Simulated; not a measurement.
# Calculated records

### (GaAs)3(CuCl)1 [001] superlattice, started as zinc blende: relaxing the cell for a phonon run

The structure is orthorhombic, space group Pmm2 (No. 25). The conventional cell has a = 3.994 Å, b = 4.073 Å, c = 11.071 Å, α = 90.00°, β = 90.00°, γ = 90.00°. As has 4 Ga at 2.42 to 2.50 Å nearest. As has 4 Ga at 2.43 to 2.50 Å nearest. Nearest to As lie 2 Cu at 2.29 Å and 2 Ga at 2.43 Å. Nearest to Cl lie 2 Ga at 2.44 Å and 2 Cu at 2.60 Å. Cu has 2 As at 2.29 Å and 2 Cl at 2.60 Å nearest. Ga has 2 As at 2.42 Å and 2 Cl at 2.44 Å nearest. Farther neighbours and most contacts between anions are not listed.

| Quantity | Value |
| --- | --- |
| method | DFT PBEsol, scalar-relativistic, plane waves, PAW |
| program | unnamed code |
| settings of one run | cutoff 420 eV, 12×12×4 k-mesh, Methfessel-Paxton occupations, smearing width 0.2 eV |
| cost | 4 runs, 9.2 min in all on 8 threads of Arm Neoverse N1, shared host (the runs of this entry) |
| notes | The structure was built from a prototype and need not be the compound’s stable phase. This run has no spin polarisation, although Cu can carry a moment. The starting cell was built on a prototype and not taken from a measurement, so the phase need not exist. |
| space group after relaxation (within 0.01 Å) | Pmm2 |
| lattice constant a | 3.994 Å |
| lattice constant b | 4.073 Å |
| lattice constant c | 11.071 Å |
| volume per atom | 22.5 Å³ |

The largest force component left is 0.64 meV/Å and the pressure is 0.000 GPa, within the tolerances set. The cell now holds 22.51 Å³/atom. The relaxation keeps the symmetry of its start, so it says nothing on stability against lower symmetry.

[Hosts, paths, dates, database ids (printed as entryN), source tags and the programs' standing remarks are cut or masked in the printed files.]
